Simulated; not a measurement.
**Decaying states in the gap of KZnCl3**

A new crystal, KZnCl3: structure, gap and complex bands. It is built by putting Cl for F in the KZnF3 structure of space group Pm-3m, with the volume rescaled by atomic radii. The parent structure comes from the Materials Project.

Program: an electronic-structure code. Level of theory: PBEsol DFT, plane waves, PAW files, in the first sound run; inputs show where later runs differ. Results are calculated unless marked as measured.

This is a report of a sequence of runs, with most program output left out.

The structure was built from a prototype and need not be the compound's stable phase.

## 1. The structure

Symmetry: Pm-3m, No. 221, cubic system. Conventional cell: a = 4.530 Å, b = 4.530 Å, c = 4.530 Å, α = 90.00°, β = 90.00°, γ = 90.00°. K has 12 Cl at 3.20 Å nearest. Nearest to Zn lie 6 Cl at 2.27 Å. Nearest to Cl lie 2 Zn at 2.27 Å and 4 K at 3.20 Å. It derives from KZnF3. Cl for F in the KZnF3 structure of space group Pm-3m. Farther neighbours and most contacts between anions are not listed.

## 2. Relaxing the new crystal

The substituted atoms don't fit the parent's cell, so cell and atoms relax together. A small smearing keeps the run stable in case the gap closes on the way.

File input.yaml:

```yaml
crystal:
  lattice:
    - [4.5301151981, 0.0, 0.0]
    - [0.0, 4.5301151981, 0.0]
    - [0.0, 0.0, 4.5301151981]
  atoms:
    - { symbol: K, position: [0.0, 0.0, 0.0] }
    - { symbol: Zn, position: [0.5, 0.5, 0.5] }
    - { symbol: Cl, position: [0.0, 0.5, 0.5] }
    - { symbol: Cl, position: [0.5, 0.0, 0.5] }
    - { symbol: Cl, position: [0.5, 0.5, 0.0] }
kpoints:
  mp_grid: { grid: [6, 6, 6] }
scf:
  occupations: { method: gaussian, width: 0.03 }
hamiltonian:
  xc: pbesol
output:
  forces: true
  stress: true
relax:
  f_tol: 0.02
  max_steps: 60
  cell: {}
```

On the command line:

```console
$ dft run input.yaml --threads 2 --pin off --max-ram 4096MiB --backend cpu --events-out ev --progress --plain --runs-dir out
```

Wall time 9.3 s (2 threads of Arm Neoverse V1, shared host); peak memory 0.4 GiB.

Step by step:

```csv
step,energy less that of the first step (eV),largest force component (eV/Å),pressure (GPa),volume (Å³)
1,0.0000,0.0000,14.83,92.97
2,-0.7054,0.0000,4.65,105.29
3,-0.8240,0.0000,1.22,112.07
4,-0.8346,0.0000,-0.11,115.45
5,-0.8348,0.0000,0.00,115.15
6*,-0.8410,0.0000,0.03,115.15
```

Relaxation steps marked * repeat the geometry before them on a plane-wave basis chosen anew for their cell, so energy and pressure can jump there.

Forces are held to the 48 operations that the run works with; a distortion that breaks them can't arise in this run.

```
conventional cell, symmetrised  before  after   change
                         a (Å)   4.530  4.865   +7.4 %
                         b (Å)   4.530  4.865   +7.4 %
                         c (Å)   4.530  4.865   +7.4 %
              volume (Å³/atom)   18.59  23.03  +23.9 %
```

Final coordinates:

```cif
data_structure
_symmetry_space_group_name_H-M 'P 1'
_symmetry_Int_Tables_number 1
_cell_length_a 4.8651
_cell_length_b 4.8651
_cell_length_c 4.8651
_cell_angle_alpha 90.000
_cell_angle_beta 90.000
_cell_angle_gamma 90.000
_cell_volume 115.15
loop_
_atom_site_label
_atom_site_type_symbol
_atom_site_fract_x
_atom_site_fract_y
_atom_site_fract_z
_atom_site_occupancy
K1 K 0.00000 0.00000 0.00000 1
Zn2 Zn 0.50000 0.50000 0.50000 1
Cl3 Cl 0.00000 0.50000 0.50000 1
Cl4 Cl 0.50000 0.00000 0.50000 1
Cl5 Cl 0.50000 0.50000 0.00000 1
```

This step gave:

```yaml
free_energy: -7986.4362 eV
fermi_energy: 3.983 eV
pressure: 0.03321 GPa
```

The largest force component on a free atom ends at 5.8e-30 eV/Å.

## 3. The bulk crystal and its band edges

The energy window and the wavevectors of the next steps follow from the band edges, so these are searched first, off the mesh as well.

File input.yaml:

```yaml
crystal:
  lattice:
    - [4.8650781232, 0.0, 0.0]
    - [0.0, 4.8650781232, 0.0]
    - [0.0, 0.0, 4.8650781232]
  atoms:
    - { symbol: K, position: [0.0, 0.0, 0.0] }
    - { symbol: Zn, position: [0.5, 0.5, 0.5] }
    - { symbol: Cl, position: [0.0, 0.5, 0.5] }
    - { symbol: Cl, position: [0.5, 0.0, 0.5] }
    - { symbol: Cl, position: [0.5, 0.5, 0.0] }
kpoints:
  mp_grid: { grid: [6, 6, 6] }
  band_path: { path: [VBM, CBM], npoints: 30 }
scf:
  occupations: { method: fixed }
hamiltonian:
  xc: pbesol
output:
  eigenvalues: true
  write_potential: true
  write_density: true
  volumetric_format: npy
```

Run time: 5.8 s. Hardware: 2 threads; peak memory 0.37 GiB.

This step gave:

```
Fermi energy        : 3.210 eV
gap on the k-mesh   : 1.545 eV
gap on path         : 1.545 eV, by band count; negative where bands overlap
direct gap on path  : 2.077 eV
edge places on path : 0, 1.118 1/A along the path
```

The electronic bands at the labelled points (eV, zero at the Fermi level (highest filled level under fixed occupations); v1 is the highest filled band, c1 the lowest empty one):

```csv
point,v4,v3,v2,v1,c1,c2,c3,c4
VBM,-0.02,0.00,0.00,0.00,6.24,6.24,6.24,6.59
halfway,-1.44,-0.46,-0.33,-0.33,4.16,7.09,8.05,8.05
CBM,-0.86,-0.53,-0.53,-0.53,1.54,5.42,6.87,6.87
```

The searched edges give 1.54 eV, as on the mesh.

## 4. Decaying states in the gap

This step: PBEsol DFT, plane waves, PAW files; complex bands by layer matching along the plane's normal.

The same crystal is laid in a cell whose first two vectors span the (111) plane (indices of the standard conventional cell, whose axes can be ordered otherwise than in the bulk input). At fixed energy and wavevector in the plane the solver finds all kz, real and complex. A few wavevectors are listed, (0, 0) and (0.5, 0) in units of the plane's reciprocal vectors; the slowest state needn't be among them.

File input.yaml:

```yaml
crystal:
  lattice:
    - [6.880259464, 0.0, 0.0]
    - [3.440129732, 5.95847948, 0.0]
    - [3.440129732, 1.986159827, 2.808854164]
  atoms:
    - { symbol: K, position: [0.0, 0.0, 0.0] }
    - { symbol: Zn, position: [0.5, 0.5, 0.5] }
    - { symbol: Cl, position: [0.5, 0.5, 0.0] }
    - { symbol: Cl, position: [0.0, 0.5, 0.0] }
    - { symbol: Cl, position: [0.5, 0.0, 0.0] }
kpoints:
  mp_grid: { grid: [8, 8, 8] }
scf:
  occupations: { method: fixed }
hamiltonian:
  xc: pbesol
output:
  eigenvalues: true
  transmission:
    leads: [[0, 0]]
    kpoints: [[0.0, 0.0], [0.5, 0.0]]
    e_range: [-1.0, 2.54]
    de: 0.07
```

It took 77 s on 2 threads; peak memory 1 GiB; 2.5 min of CPU time.

This step gave:

```yaml
level_to_which_the_leads_are_filled: 0.7724 eV from the Fermi level
decay_constant_at_the_filling_level_zone_centre: 0.1753 Å⁻¹
decay_constant_at_the_filling_level_slowest_listed_point: 0.1753 Å⁻¹
```

K parallel (0, 0); values up to 1.5 1/Å, a degenerate pair printed once or twice; energies at which all values exceed this have no row. Im kz of the slowest decaying states against energy, zero at the highest filled level on the SCF mesh:

```
energy (eV)  decay 1 (Å⁻¹)  decay 2 (Å⁻¹)  decay 3 (Å⁻¹)  decay 4 (Å⁻¹)
    -1.0000          0.307          0.503          0.617          0.668
    -0.7200          0.289          0.510          0.636           1.09
    -0.5100         0.0403          0.190          0.513          0.646
    -0.2300          0.134          0.337          0.516          0.656
    -0.0200          0.162          0.385          0.517          0.660
     0.2600          0.165          0.179          0.341          0.388
     0.4700          0.183          0.213          0.439          0.455
     0.7500          0.175          0.259          0.480          0.513
     1.0300          0.154          0.291          0.499          0.509
     1.2400          0.125          0.311          0.505          0.510
     1.5200         0.0379          0.331          0.499          0.521
     1.7300          0.342          0.493          0.527          0.646
     2.0100          0.354          0.484          0.532          0.637
     2.2200          0.360          0.477          0.534          0.629
     2.5000          0.366          0.465          0.534          0.617
```

K parallel (0, 0). The Re kz of states that move upwards by energy, zero at the highest filled level on the SCF mesh:

```
energy (eV)  channel 1 (Å⁻¹)  channel 2 (Å⁻¹)  channel 3 (Å⁻¹)  channel 4 (Å⁻¹)  channel 5 (Å⁻¹)
      -1.00           -0.226           -0.226           -0.216            0.743            0.743
      -0.86           -0.172          -0.0353          -0.0353            0.779            0.779
      -0.72           -0.125            0.311            0.815            0.815                -
      -0.58          -0.0600            0.455            0.852            0.852                -
      -0.44            0.398            0.398            0.576            0.892            0.892
      -0.30            0.594            0.594            0.692            0.936            0.936
      -0.16            0.769            0.769            0.821            0.990            0.990
      -0.02             1.02             1.02             1.02             1.10             1.10
       0.12                -                -                -                -                -
       0.26                -                -                -                -                -
       0.40                -                -                -                -                -
       0.54                -                -                -                -                -
       0.68                -                -                -                -                -
       0.82                -                -                -                -                -
       0.96                -                -                -                -                -
       1.10                -                -                -                -                -
       1.24                -                -                -                -                -
       1.38                -                -                -                -                -
       1.52                -                -                -                -                -
       1.66           0.0845                -                -                -                -
       1.80            0.129                -                -                -                -
       1.94            0.165                -                -                -                -
       2.08            0.196                -                -                -                -
       2.22            0.225                -                -                -                -
       2.36            0.253                -                -                -                -
       2.50            0.279                -                -                -                -
```

K parallel (0.5, 0); values up to 1.5 1/Å, a degenerate pair printed once or twice; energies at which all values exceed this have no row. The Im kz of the slowest decaying states by energy, zero at the highest filled level on the SCF mesh:

```
energy (eV)  decay 1 (Å⁻¹)  decay 2 (Å⁻¹)  decay 3 (Å⁻¹)  decay 4 (Å⁻¹)
    -1.0000         0.0207          0.421          0.567          0.626
    -0.7200         0.0740          0.141          0.600          0.688
    -0.5100          0.126          0.265          0.619          0.719
    -0.2300          0.115          0.255          0.379          0.638
    -0.0200         0.0337         0.0777          0.195          0.340
     0.2600          0.211          0.252          0.413          0.456
     0.4700          0.267          0.281          0.452          0.526
     0.7500          0.307          0.319          0.491          0.563
     1.0300          0.325          0.358          0.520          0.593
     1.2400          0.334          0.380          0.538          0.612
     1.5200          0.342          0.405          0.556          0.634
     1.7300          0.343          0.420          0.567          0.648
     2.0100          0.342          0.435          0.578          0.662
     2.2200          0.337          0.445          0.584          0.657
     2.5000          0.327          0.454          0.590          0.649
```

At the listed wavevectors the last open channel is at -0.02 eV and the next at +1.59 eV on the grid. At +0.75 eV, the grid energy nearest the filling level (the middle of the gap on the SCF mesh), the slowest state at the listed wavevectors decays with κ = 0.175 Å⁻¹, its amplitude falling by e over 5.7 Å. Through 1 nm of this crystal that state's transmission falls by exp(−2 × 0.175 Å⁻¹ × 10 Å) = 0.030.

## 5. Band edges at another level

This step: PBEsol DFT, plane waves, JTH PAW files.

The edges again with JTH files, at the same atoms.

File input.yaml:

```yaml
crystal:
  lattice:
    - [4.8650781232, 0.0, 0.0]
    - [0.0, 4.8650781232, 0.0]
    - [0.0, 0.0, 4.8650781232]
  atoms:
    - { symbol: K, position: [0.0, 0.0, 0.0] }
    - { symbol: Zn, position: [0.5, 0.5, 0.5] }
    - { symbol: Cl, position: [0.0, 0.5, 0.5] }
    - { symbol: Cl, position: [0.5, 0.0, 0.5] }
    - { symbol: Cl, position: [0.5, 0.5, 0.0] }
kpoints:
  mp_grid: { grid: [6, 6, 6] }
  band_path: { path: [VBM, CBM], npoints: 30 }
scf:
  occupations: { method: fixed }
hamiltonian:
  xc: pbesol
  pseudopotentials: { kind: paw, source: jth }
output:
  eigenvalues: true
```

The job ended after 0.03 s (2 threads; peak memory 0.039 GiB).

The program refused the input before any cycle.

The program's message: “Error: inconsistent input (hamiltonian.pseudopotentials.source, hamiltonian.xc, hamiltonian.pseudopotentials.xc_functional): this build's library has no table of `source: jth` for `kind: paw` and the …”

## 6. The same cell, other settings

This step: PBEsol DFT, plane waves, PAW files; complex bands by layer matching along the plane's normal; changed: output.transmission.e_range = [-5, 2], output.transmission.de = 0.1.

This run repeats an earlier one, its twin (the complex run, plane (111)), with two settings changed (output.transmission.e_range, output.transmission.de; files written aside). It is meant to test what the energy window and step decide. Where the input is shown as a difference, that is against the step before, not the twin.

File input.yaml:

```yaml
crystal:
  lattice:
    - [6.880259464, 0.0, 0.0]
    - [3.440129732, 5.95847948, 0.0]
    - [3.440129732, 1.986159827, 2.808854164]
  atoms:
    - { symbol: K, position: [0.0, 0.0, 0.0] }
    - { symbol: Zn, position: [0.5, 0.5, 0.5] }
    - { symbol: Cl, position: [0.5, 0.5, 0.0] }
    - { symbol: Cl, position: [0.0, 0.5, 0.0] }
    - { symbol: Cl, position: [0.5, 0.0, 0.0] }
kpoints:
  mp_grid: { grid: [8, 8, 8] }
scf:
  occupations: { method: fixed }
hamiltonian:
  xc: pbesol
output:
  eigenvalues: true
  transmission:
    leads: [[0, 0]]
    kpoints: [[0.0, 0.0], [0.5, 0.0]]
    e_range: [-5, 2]
    de: 0.1
```

Run time: 99 s. Hardware: 2 threads; peak memory 1.2 GiB; 3.3 min of CPU time.

This step gave:

```
decay constant at the filling level, zone centre          : 0.1726 Å⁻¹
decay constant at the filling level, slowest listed point : 0.1726 Å⁻¹
```

(Part 1 of 2 ends here.)

[Logs are printed without paths, hosts, clocks, repeated set-up lines and the standing remarks that a program may print on its own settings, such as how far it seeks lower states.]

[Hosts, paths, dates, database ids (printed as entryN), source tags and the programs' standing remarks are cut or masked in the printed files.]

[New means built here by substitution; the compound itself may be known and measured.]
